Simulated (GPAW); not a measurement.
An input for GPAW 26.7.0 (Si2MoN4 (MoSi2N4-type monolayer)):

```python
import json
import numpy as np
from gpaw.mpi import world
from ase import Atoms
from gpaw import GPAW, PW, FermiDirac

atoms = Atoms(['Mo', 'N', 'N', 'Si', 'Si', 'N', 'N'],
    cell=[[2.8663392189, 0.0000000000, 0.0000000000],
      [-1.4331696094, 2.4823225794, 0.0000000000],
      [0.0000000000, 0.0000000000, 17.9000000000]],
    scaled_positions=[[0.0000000000, 0.0000000000, 0.5000000000],
      [0.3333333333, 0.6666666667, 0.5684351220],
      [0.3333333333, 0.6666666667, 0.4315648780],
      [0.3333333333, 0.6666666667, 0.6653937866],
      [0.3333333333, 0.6666666667, 0.3346062134],
      [0.6666666667, 0.3333333333, 0.6937060245],
      [0.6666666667, 0.3333333333, 0.3062939755]],
    pbc=(True, True, False))
calc = GPAW(mode=PW(600),
    xc='LDA',
    kpts={'size': (12, 12, 1), 'gamma': True},
    occupations=FermiDirac(0.001),
    nbands=-9,
    convergence={'density': 1e-6, 'bands': -3},
    maxiter=100,
    txt='gs.txt')
atoms.calc = calc
res = {'energy': atoms.get_potential_energy()}
kpts = calc.get_ibz_k_points()
res['kpts'] = kpts
res['eigenvalues'] = [calc.get_eigenvalues(kpt=k) for k in range(len(kpts))]
res['n_electrons'] = calc.get_number_of_electrons()
calc.write('gs.gpw')

if world.rank == 0:
    with open('result.json', 'w') as f:
        json.dump(res, f, default=lambda x: x.tolist())
```

```sh
mpirun -n 8 gpaw python run.py
```

Q: Estimate wall time and host memory on 8 MPI ranks of Intel Xeon Platinum 8375C at 2.90GHz (Ice Lake), shared host.

It took 28 s; on shared hardware allow 14 s to 56 s. Peak host memory was 1.5 GiB.

[Paths, hosts, dates, memory and timing lines, banners, echoed tables and standing remarks are left out of the program output.]

[Logs are printed without paths, hosts, clocks, repeated set-up lines and the standing remarks that a program may print on its own settings, such as how far it seeks lower states.]

[Runs of the session that timed out or met a known fault of the program may be left out.]

[Hosts, paths, dates, database ids (printed as entryN), source tags and the programs' standing remarks are cut or masked in the printed files.]
